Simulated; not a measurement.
# Sr on Pt(100): change of the work function, part 2 of 5

Aim: the work function of Pt(100) at several coverages of Sr (hollow site), and the dipole that each adsorbate carries.

Plane-wave DFT, PBE-D3(BJ), built-in PAW (the session's first sound run).

So far, work function, upper face (eV): step 2 (the clean slab) 5.63.

## (3) Adsorbate added, k-mesh 4×4×1, coverage 0.111 ML

System of this step: Sr/Pt(100). The cell holds 37 atoms: 36 Pt and 1 Sr. Cell: a = 8.316 Å, b = 8.316 Å, c = 26.733 Å, α = 90.0°, β = 90.0°, γ = 90.0°. Vacuum lies along c.

The clean slab as it ended is repeated in the plane and the adsorbate is set on one face; the cell's size fixes the coverage, and the k-mesh shrinks with it to keep the sampling density about even. Adsorbate and upper layers relax, since the dipole depends on the height.

input.yaml

```yaml
crystal:
  lattice:
    - [8.3155757469, 0.0, 0.0]
    - [0.0, 8.3155757469, 0.0]
    - [0.0, 0.0, 26.7327229735]
  atoms:
    - { symbol: Pt, position: [0.1666666667, 0.1666666667, 0.3366660407] }
    - { symbol: Pt, position: [0.0, 0.0, 0.4099844228] }
    - { symbol: Pt, position: [0.1666666667, 0.1666666667, 0.4833447535] }
    - { symbol: Pt, position: [0.0, 0.0, 0.555970988] }
    - { symbol: Pt, position: [0.1666666667, 0.5, 0.3366660407] }
    - { symbol: Pt, position: [0.0, 0.3333333333, 0.4099844228] }
    - { symbol: Pt, position: [0.1666666667, 0.5, 0.4833447535] }
    - { symbol: Pt, position: [0.0, 0.3333333333, 0.555970988] }
    - { symbol: Pt, position: [0.1666666667, 0.8333333333, 0.3366660407] }
    - { symbol: Pt, position: [0.0, 0.6666666667, 0.4099844228] }
    - { symbol: Pt, position: [0.1666666667, 0.8333333333, 0.4833447535] }
    - { symbol: Pt, position: [0.0, 0.6666666667, 0.555970988] }
    - { symbol: Pt, position: [0.5, 0.1666666667, 0.3366660407] }
    - { symbol: Pt, position: [0.3333333333, 0.0, 0.4099844228] }
    - { symbol: Pt, position: [0.5, 0.1666666667, 0.4833447535] }
    - { symbol: Pt, position: [0.3333333333, 0.0, 0.555970988] }
    - { symbol: Pt, position: [0.5, 0.5, 0.3366660407] }
    - { symbol: Pt, position: [0.3333333333, 0.3333333333, 0.4099844228] }
    - { symbol: Pt, position: [0.5, 0.5, 0.4833447535] }
    - { symbol: Pt, position: [0.3333333333, 0.3333333333, 0.555970988] }
    - { symbol: Pt, position: [0.5, 0.8333333333, 0.3366660407] }
    - { symbol: Pt, position: [0.3333333333, 0.6666666667, 0.4099844228] }
    - { symbol: Pt, position: [0.5, 0.8333333333, 0.4833447535] }
    - { symbol: Pt, position: [0.3333333333, 0.6666666667, 0.555970988] }
    - { symbol: Pt, position: [0.8333333333, 0.1666666667, 0.3366660407] }
    - { symbol: Pt, position: [0.6666666667, 0.0, 0.4099844228] }
    - { symbol: Pt, position: [0.8333333333, 0.1666666667, 0.4833447535] }
    - { symbol: Pt, position: [0.6666666667, 0.0, 0.555970988] }
    - { symbol: Pt, position: [0.8333333333, 0.5, 0.3366660407] }
    - { symbol: Pt, position: [0.6666666667, 0.3333333333, 0.4099844228] }
    - { symbol: Pt, position: [0.8333333333, 0.5, 0.4833447535] }
    - { symbol: Pt, position: [0.6666666667, 0.3333333333, 0.555970988] }
    - { symbol: Pt, position: [0.8333333333, 0.8333333333, 0.3366660407] }
    - { symbol: Pt, position: [0.6666666667, 0.6666666667, 0.4099844228] }
    - { symbol: Pt, position: [0.8333333333, 0.8333333333, 0.4833447535] }
    - { symbol: Pt, position: [0.6666666667, 0.6666666667, 0.555970988] }
    - { symbol: Sr, position: [0.1666666667, 0.1666666667, 0.6633339593] }
kpoints:
  mp_grid: { grid: [4, 4, 1] }
hamiltonian:
  xc: pbe
  dispersion: d3bj
scf:
  occupations: { method: fermi_dirac, width: 0.1 }
  convergence: { dr2_threshold: 1.0e-08 }
efield:
  axis: 3
  dipole_correction: true
  ramp_position: 0.97
  ramp_width: 0.06
relax:
  f_tol: 0.02
  max_steps: 60
  constraints:
    - { sites: [0, 1, 4, 5, 8, 9, 12, 13, 16, 17, 20, 21, 24, 25, 28, 29, 32, 33] }
output:
  bader: true
  write_potential: true
  write_density: true
  volumetric_format: npy
```

Command:

```sh
dft run input.yaml --threads 4 --pin off --max-ram 12288MiB --backend cpu --events-out ev --progress --plain --runs-dir out
```

Numbers of over 12 decimals in the logs are rounded to 6 here.

The program printed:

```text
[...]
Crystal: 37 atoms, lattice volume = 1848.536 Å³
Basis set: ecut = 420 eV, 36145 PW (Γ), exchange–correlation on 120×120×360 points (8 copies of the dense FFT grid, shifted against one another)
Bands: 395, of which v1, the nominal top of the filled ones, is band 329 counted from 1 (328 counted from 0)
Symmetry: 8 space group operations
[...]
k-points: 6 of 16
[...]
SCF iter   1: F=—  HF=-454380.751953 eV  |F-HF|=—  |Δ(HF+E_count)|=         —  Δρ=9.69e-3  dr2=2.07e1  ethr=1.77e-3  p=1.042 e·Å  D=1.02e-1 V/Å  ΔV_dip=-2.73 eV  dr2_dipole=5.12e0  V_vac-E_F(+/−)=2.38/5.10 eV  ⟨swp⟩=8.3  Hψ=10560  notcnv=0  defer=24
[...]
SCF iter  13: F=-454380.351474 eV  HF=-454380.351474 eV  |F-HF|=6.29e-9  |Δ(HF+E_count)|=   6.28e-8  Δρ=2.50e-7  dr2=2.61e-9  ethr=1.52e-12  p=1.278 e·Å  D=1.25e-1 V/Å  ΔV_dip=-3.34 eV  dr2_dipole=9.59e-11  V_vac-E_F(+/−)=2.30/5.65 eV  ⟨swp⟩=10.0  Hψ=16550  notcnv=0
SCF 1 converged in 13 iterations: F = -454380.351474 eV  dr2 = 2.61e-9
[...]
relax step   1: F+E_penalty+E_count = -454380.35147423 eV  Δ(F+E_penalty+E_count) = +0.000e0 eV  max|allowed force component| = 2.502e0 eV/Å  Δτ_max = 0.0000 Å  (13 SCF iters, accepted)
[...]
SCF iter   1: F=—  HF=-454380.945216 eV  |F-HF|=—  |Δ(HF+E_count)|=         —  Δρ=2.53e-3  dr2=8.65e-1  ethr=1.02e-4  p=1.278 e·Å  D=1.25e-1 V/Å  ΔV_dip=-3.34 eV  dr2_dipole=2.42e-1  V_vac-E_F(+/−)=2.32/5.66 eV  ⟨swp⟩=2.2  Hψ=8566  notcnv=0  defer=140
[...]
eigensolver tolerance schedule calibrated: the retry pair's looser diagonalisation under-reported the residual by θ = 0.23 (0.15/decade); ethr = c·dr2/N_el runs at the constant in force after the calibration composes with the one it found (an armed cap, an earlier calibration), c = 4.3e-2
[...]
SCF iter   2: F=—  HF=-454380.921369 eV  |F-HF|=—  |Δ(HF+E_count)|=   2.38e-2  Δρ=1.17e-3  dr2=6.26e-2  ethr=5.64e-5  p=1.276 e·Å  D=1.25e-1 V/Å  ΔV_dip=-3.34 eV  dr2_dipole=1.15e-3  V_vac-E_F(+/−)=2.31/5.65 eV  ⟨swp⟩=2.8  Hψ=3571  notcnv=0  defer=140
[...]
SCF iter  12: F=-454380.912477 eV  HF=-454380.912477 eV  |F-HF|=5.59e-9  |Δ(HF+E_count)|=   3.51e-8  Δρ=2.43e-7  dr2=2.68e-9  ethr=1.00e-12  p=1.289 e·Å  D=1.26e-1 V/Å  ΔV_dip=-3.37 eV  dr2_dipole=9.77e-12  V_vac-E_F(+/−)=2.28/5.65 eV  ⟨swp⟩=9.5  Hψ=15263  notcnv=0
SCF 2 converged in 12 iterations: F = -454380.912477 eV  dr2 = 2.68e-9
relax step   2: F+E_penalty+E_count = -454380.91247674 eV  Δ(F+E_penalty+E_count) = -5.610e-1 eV  max|allowed force component| = 2.168e0 eV/Å  Δτ_max = 0.1977 Å  (12 SCF iters, accepted)
SCF iter   1: F=—  HF=-454381.309313 eV  |F-HF|=—  |Δ(HF+E_count)|=         —  Δρ=2.35e-3  dr2=4.96e-1  ethr=1.18e-3  p=1.289 e·Å  D=1.26e-1 V/Å  ΔV_dip=-3.37 eV  dr2_dipole=1.23e-1  V_vac-E_F(+/−)=2.29/5.66 eV  ⟨swp⟩=7.2  Hψ=6245  notcnv=0  defer=150
[...]
SCF iter  12: F=-454381.294628 eV  HF=-454381.294628 eV  |F-HF|=1.74e-8  |Δ(HF+E_count)|=   3.99e-8  Δρ=3.42e-7  dr2=4.92e-9  ethr=1.52e-12  p=1.210 e·Å  D=1.18e-1 V/Å  ΔV_dip=-3.17 eV  dr2_dipole=7.73e-12  V_vac-E_F(+/−)=2.49/5.66 eV  ⟨swp⟩=9.5  Hψ=15339  notcnv=0
SCF 3 converged in 12 iterations: F = -454381.294628 eV  dr2 = 4.92e-9
[...]
relax step   3: F+E_penalty+E_count = -454381.29462802 eV  Δ(F+E_penalty+E_count) = -3.822e-1 eV  max|allowed force component| = 1.279e0 eV/Å  Δτ_max = 0.1961 Å  (12 SCF iters, accepted)
[...]
relax step   4: F+E_penalty+E_count = -454381.43291934 eV  Δ(F+E_penalty+E_count) = -1.383e-1 eV  max|allowed force component| = 1.047e-1 eV/Å  Δτ_max = 0.1949 Å  (12 SCF iters, accepted)
[...]
relax step   5: F+E_penalty+E_count = -454381.44306690 eV  Δ(F+E_penalty+E_count) = -1.015e-2 eV  max|allowed force component| = 4.881e-2 eV/Å  Δτ_max = 0.0384 Å  (10 SCF iters, accepted)
SCF iter   1: F=—  HF=-454381.444949 eV  |F-HF|=—  |Δ(HF+E_count)|=         —  Δρ=2.47e-4  dr2=1.27e-3  ethr=1.17e-6  p=1.079 e·Å  D=1.06e-1 V/Å  ΔV_dip=-2.82 eV  dr2_dipole=2.22e-4  V_vac-E_F(+/−)=2.83/5.66 eV  ⟨swp⟩=3.2  Hψ=4227  notcnv=0  defer=196
[...]
SCF iter   8: F=-454381.443463 eV  HF=-454381.443463 eV  |F-HF|=4.71e-8  |Δ(HF+E_count)|=   1.16e-7  Δρ=5.17e-7  dr2=6.70e-9  ethr=1.52e-12  p=1.079 e·Å  D=1.06e-1 V/Å  ΔV_dip=-2.82 eV  dr2_dipole=3.46e-11  V_vac-E_F(+/−)=2.83/5.66 eV  ⟨swp⟩=9.7  Hψ=18305  notcnv=0
SCF 6 converged in 8 iterations: F = -454381.443463 eV  dr2 = 6.70e-9
relax step   6: F+E_penalty+E_count = -454381.44346277 eV  Δ(F+E_penalty+E_count) = -3.959e-4 eV  max|allowed force component| = 3.258e-3 eV/Å  Δτ_max = 0.0066 Å  (8 SCF iters, accepted)
NSCF: frozen V_eff on 6 k-points
[...]
WARN: The output density's exchange-correlation potential varies sharply where the density is thin. Do not read a vacuum level from v_tot or v_xc, or from such a field of the output density. On a cell that repeats whose density bears no net charge and no dipole along the vacuum's axis use v_es (v_loc + v_h of the components); under efield.dipole_correction with no amplitude use v_es + v_field, which holds any externa [...]
SCF converged after 8 iterations
Free energy (F): -454381.443463 eV
[...]
Internal energy: -454379.463718 eV  (E = F + TS)
E sigma→0 (E₀):  -454380.453590 eV
Entropy (-TS):   -1.979745 eV (-53.507 meV/atom)
Fermi energy:    4.066453 eV
Dipole field:    D = 0.105637 V/Å  (p = 1.079150 e·Å, saw-weighted, corrected)
Work function:   Φ+ = 2.8335 eV   Φ− = 5.6574 eV
[...]
--- Forces (eV/Å), atoms counted from 1 ---
  atom   1  Pt    -0.00000000     0.00000000     0.10780244
  atom   2  Pt     0.02805683     0.02805683    -0.00123864
  atom   3  Pt    -0.00000000     0.00000000    -0.00325764
  atom   4  Pt    -0.00086432    -0.00086432     0.00065627
  atom   5  Pt     0.00000000     0.00817533     0.09740708
  atom   6  Pt     0.02805683    -0.02805683    -0.00123864
  atom   7  Pt     0.00000000    -0.00074369    -0.00202358
  atom   8  Pt    -0.00086432     0.00086432     0.00065627
  atom   9  Pt     0.00000000    -0.00817533     0.09740708
  atom  10  Pt     0.00640684     0.00000000    -0.10202888
  atom  11  Pt     0.00000000     0.00074369    -0.00202358
  atom  12  Pt    -0.00031979     0.00000000    -0.00055297
  atom  13  Pt     0.00817533     0.00000000     0.09740708
  atom  14  Pt    -0.02805683     0.02805683    -0.00123864
  atom  15  Pt    -0.00074369     0.00000000    -0.00202358
  atom  16  Pt     0.00086432    -0.00086432     0.00065627
  atom  17  Pt     0.01602907     0.01602907     0.07997748
  atom  18  Pt    -0.02805683    -0.02805683    -0.00123864
  atom  19  Pt    -0.00111005    -0.00111005    -0.00133666
  atom  20  Pt     0.00086432     0.00086432     0.00065627
  atom  21  Pt     0.01602907    -0.01602907     0.07997748
  atom  22  Pt    -0.00640684     0.00000000    -0.10202888
  atom  23  Pt    -0.00111005     0.00111005    -0.00133666
  atom  24  Pt     0.00031979     0.00000000    -0.00055297
  atom  25  Pt    -0.00817533     0.00000000     0.09740708
  atom  26  Pt     0.00000000     0.00640684    -0.10202888
  atom  27  Pt     0.00074369     0.00000000    -0.00202358
  atom  28  Pt     0.00000000    -0.00031979    -0.00055297
  atom  29  Pt    -0.01602907     0.01602907     0.07997748
  atom  30  Pt     0.00000000    -0.00640684    -0.10202888
  atom  31  Pt     0.00111005    -0.00111005    -0.00133666
  atom  32  Pt     0.00000000     0.00031979    -0.00055297
  atom  33  Pt    -0.01602907    -0.01602907     0.07997748
  atom  34  Pt     0.00000000     0.00000000    -0.38753538
  atom  35  Pt     0.00111005     0.00111005    -0.00133666
  atom  36  Pt     0.00000000     0.00000000     0.00136238
  atom  37  Sr    -0.00000000     0.00000000    -0.00190668
  max |Σ_I F_I| component: 9.45e-5 eV/Å
--- Band table (eV; the first three rows and the last of 6) ---
  k-point 0: bands = [... 325 lower, 3.6859, 3.7339, 3.9202, 3.9711, 4.0054, 4.0054, 4.0093, 4.0238, ... 62 higher]
  k-point 1: bands = [... 325 lower, 3.9627, 3.9876, 4.0162, 4.0245, 4.0289, 4.0598, 4.0740, 4.0821, ... 62 higher]
  k-point 2: bands = [... 325 lower, 3.9999, 4.0063, 4.0362, 4.0509, 4.0671, 4.0691, 4.0860, 4.1795, ... 62 higher]
  k-point 5: bands = [... 325 lower, 4.0745, 4.0876, 4.0889, 4.2126, 4.2126, 4.2350, 4.2385, 4.5368, ... 62 higher]
--- Relaxed structure (6 steps of the walk, 6 accepted, 0 SCFs on fresh bases) ---
  F+E_penalty+E_count = -454381.44346277 eV   max|allowed force component| = 3.258e-3 eV/Å
  atoms:
    - { symbol: Pt, position: [0.166667, 0.166667, 0.3366660407] }
    - { symbol: Pt, position: [1.6666659794015235e-11, 1.6666659794015235e-11, 0.4099844228] }
    - { symbol: Pt, position: [0.166667, 0.166667, 0.484442] }
    - { symbol: Pt, position: [-0.00219158, -0.00219158, 0.557499] }
    - { symbol: Pt, position: [0.166667, 0.500000, 0.3366660407] }
    - { symbol: Pt, position: [1.6666659794015235e-11, 0.333333, 0.4099844228] }
    - { symbol: Pt, position: [0.166667, 0.499947, 0.483767] }
    - { symbol: Pt, position: [-0.00219158, 0.335525, 0.557499] }
    - { symbol: Pt, position: [0.166667, 0.833333, 0.3366660407] }
    - { symbol: Pt, position: [1.6666659794015235e-11, 0.666667, 0.4099844228] }
    - { symbol: Pt, position: [0.166667, 0.833387, 0.483767] }
    - { symbol: Pt, position: [-0.000509492, 0.666667, 0.556832] }
    - { symbol: Pt, position: [0.500000, 0.166667, 0.3366660407] }
    - { symbol: Pt, position: [0.333333, 1.6666659794015235e-11, 0.4099844228] }
    - { symbol: Pt, position: [0.499947, 0.166667, 0.483767] }
    - { symbol: Pt, position: [0.335525, -0.00219158, 0.557499] }
    - { symbol: Pt, position: [0.500000, 0.500000, 0.3366660407] }
    - { symbol: Pt, position: [0.333333, 0.333333, 0.4099844228] }
    - { symbol: Pt, position: [0.500469, 0.500469, 0.483349] }
    - { symbol: Pt, position: [0.335525, 0.335525, 0.557499] }
    - { symbol: Pt, position: [0.500000, 0.833333, 0.3366660407] }
    - { symbol: Pt, position: [0.333333, 0.666667, 0.4099844228] }
    - { symbol: Pt, position: [0.500469, 0.832864, 0.483349] }
    - { symbol: Pt, position: [0.333843, 0.666667, 0.556832] }
    - { symbol: Pt, position: [0.833333, 0.166667, 0.3366660407] }
    - { symbol: Pt, position: [0.666667, 1.6666659794015235e-11, 0.4099844228] }
    - { symbol: Pt, position: [0.833387, 0.166667, 0.483767] }
    - { symbol: Pt, position: [0.666667, -0.000509492, 0.556832] }
    - { symbol: Pt, position: [0.833333, 0.500000, 0.3366660407] }
    - { symbol: Pt, position: [0.666667, 0.333333, 0.4099844228] }
    - { symbol: Pt, position: [0.832864, 0.500469, 0.483349] }
    - { symbol: Pt, position: [0.666667, 0.333843, 0.556832] }
    - { symbol: Pt, position: [0.833333, 0.833333, 0.3366660407] }
    - { symbol: Pt, position: [0.666667, 0.666667, 0.4099844228] }
    - { symbol: Pt, position: [0.832864, 0.832864, 0.483349] }
    - { symbol: Pt, position: [0.666667, 0.666667, 0.556788] }
    - { symbol: Sr, position: [0.166667, 0.166667, 0.640029] }
--- Bader charges: 37 sites ---
  site symbol  charge [e]  shift [e]
     0     Pt     -0.0531     0.0000
     1     Pt      0.0525     0.0000
     2     Pt      0.0402     0.0000
     3     Pt     -0.2990     0.0000
     4     Pt     -0.0546     0.0000
     5     Pt      0.0525     0.0000
     6     Pt      0.0393     0.0000
     7     Pt     -0.2990     0.0000
     8     Pt     -0.0546     0.0000
     9     Pt      0.0529     0.0000
    10     Pt      0.0393     0.0000
    11     Pt     -0.1054     0.0000
    12     Pt     -0.0546     0.0000
    13     Pt      0.0525     0.0000
    14     Pt      0.0393     0.0000
    15     Pt     -0.2990     0.0000
    16     Pt     -0.0518     0.0000
    17     Pt      0.0525     0.0000
    18     Pt      0.0428     0.0000
    19     Pt     -0.2990     0.0000
    20     Pt     -0.0518     0.0000
    21     Pt      0.0529     0.0000
    22     Pt      0.0428     0.0000
    23     Pt     -0.1054     0.0000
    24     Pt     -0.0546     0.0000
    25     Pt      0.0529     0.0000
    26     Pt      0.0393     0.0000
    27     Pt     -0.1054     0.0000
    28     Pt     -0.0519     0.0000
    29     Pt      0.0529     0.0000
    30     Pt      0.0428     0.0000
    31     Pt     -0.1054     0.0000
    32     Pt     -0.0519     0.0000
    33     Pt      0.0578     0.0000
    34     Pt      0.0428     0.0000
    35     Pt     -0.0843     0.0000
    36     Sr      1.3332     0.0000
  estimated error of the sums over rays = 5.2e-4 e
```

Elapsed: 18 min, on 4 threads of Arm Neoverse V2, shared host; peak memory 9.2 GiB.

The steps of the relaxation:

```tsv
step	energy less that of the first step (eV)	largest force component (eV/Å)
1	0.0000	2.5017
2	-0.5610	2.1679
3	-0.9432	1.2789
4	-1.0814	0.1047
5	-1.0916	0.0488
6	-1.0920	0.0033
```

Forces are held to the 8 operations that the run works with; a distortion that breaks them can't arise in this run.

The atoms that moved most (Å):

```tsv
atom	dx	dy	dz	length
Sr37	0.000	0.000	-0.623	0.623
Pt4	-0.018	-0.018	0.041	0.048
Pt16	0.018	-0.018	0.041	0.048
Pt8	-0.018	0.018	0.041	0.048
Pt20	0.018	0.018	0.041	0.048
Pt3	0.000	0.000	0.029	0.029
Pt28	0.000	-0.004	0.023	0.023
Pt12	-0.004	0.000	0.023	0.023
```

Final coordinates:

```xyz
37
Lattice="8.3156 0.0000 0.0000 0.0000 8.3156 0.0000 0.0000 0.0000 26.7327" Properties=species:S:1:pos:R:3
Pt    1.3859    1.3859    9.0000
Pt    0.0000    0.0000   10.9600
Pt    1.3859    1.3859   12.9505
Pt   -0.0182   -0.0182   14.9035
Pt    1.3859    4.1578    9.0000
Pt    0.0000    2.7719   10.9600
Pt    1.3859    4.1573   12.9324
Pt   -0.0182    2.7901   14.9035
Pt    1.3859    6.9296    9.0000
Pt    0.0000    5.5437   10.9600
Pt    1.3859    6.9301   12.9324
Pt   -0.0042    5.5437   14.8856
Pt    4.1578    1.3859    9.0000
Pt    2.7719    0.0000   10.9600
Pt    4.1573    1.3859   12.9324
Pt    2.7901   -0.0182   14.9035
Pt    4.1578    4.1578    9.0000
Pt    2.7719    2.7719   10.9600
Pt    4.1617    4.1617   12.9212
Pt    2.7901    2.7901   14.9035
Pt    4.1578    6.9296    9.0000
Pt    2.7719    5.5437   10.9600
Pt    4.1617    6.9257   12.9212
Pt    2.7761    5.5437   14.8856
Pt    6.9296    1.3859    9.0000
Pt    5.5437    0.0000   10.9600
Pt    6.9301    1.3859   12.9324
Pt    5.5437   -0.0042   14.8856
Pt    6.9296    4.1578    9.0000
Pt    5.5437    2.7719   10.9600
Pt    6.9257    4.1617   12.9212
Pt    5.5437    2.7761   14.8856
Pt    6.9296    6.9296    9.0000
Pt    5.5437    5.5437   10.9600
Pt    6.9257    6.9257   12.9212
Pt    5.5437    5.5437   14.8845
Sr    1.3859    1.3859   17.1097
```

Numbers from this step:

```
energy at zero smearing        : -454380.4536 eV
work function, upper face      : 2.833 eV
work function, lower face      : 5.657 eV
dipole along the normal        : 1.079 e·Å
step between the vacuum levels : -2.824 eV
```

Running mean over 1.96 Å of the planar mean; the ramp of the sawtooth is left out. Electron's electrostatic potential energy less the Fermi level against z:

z (Å), electron's electrostatic potential energy less the Fermi level (eV) and a bar from the least value:
```
      3.5        5.7 ##############################
      4.0        5.7 ##############################
      4.5        5.7 ##############################
      5.0        5.7 ##############################
      5.5        5.6 ##############################
      6.0        5.6 ##############################
      6.5        5.5 ##############################
      7.0        5.0 #############################
      7.5        2.6 #########################
      8.0       -3.0 ###############
      8.5       -8.8 ######
      9.0      -11.3 ##
      9.5      -11.8 #
     10.0      -12.0 
     10.5      -12.1 
     11.0      -12.2 
     11.5      -12.2 
     12.0      -12.2 
     12.5      -12.2 
     13.0      -12.2 
     13.5      -12.1 
     14.0      -12.0 
     14.5      -11.8 #
     15.0      -11.1 ##
     15.5       -8.1 #######
     16.0       -3.0 ################
     16.5        0.8 ######################
     17.0        1.7 #######################
     17.5        1.6 #######################
     18.0        2.0 ########################
     18.5        2.5 #########################
     19.0        2.8 #########################
     19.5        2.8 #########################
     20.0        2.8 #########################
     20.5        2.8 #########################
     21.0        2.8 #########################
     21.5        2.8 #########################
     22.0        2.8 #########################
     22.5        2.8 #########################
     23.0        2.8 #########################
     23.5        2.8 #########################
```

The relaxation took 6 steps and lowered the energy by 1.1 eV; the largest force on the free atoms ends at 0.0033 eV/Å.

The covered face has 2.83 eV, -2.80 eV against the clean one; the bare back face has moved by +0.02 eV, a measure of how thin the slab is.

(Continued in part 3 of 5.)

[Logs are printed without paths, hosts, clocks, repeated set-up lines and the standing remarks that a program may print on its own settings, such as how far it seeks lower states.]

[Hosts, paths, dates, database ids (printed as entryN), source tags and the programs' standing remarks are cut or masked in the printed files.]

[Maps of the electrostatic potential energy from the program leave out the sawtooth potential of an applied field or a dipole correction, so their vacuum need not be flat; planar profiles and work functions include it.]
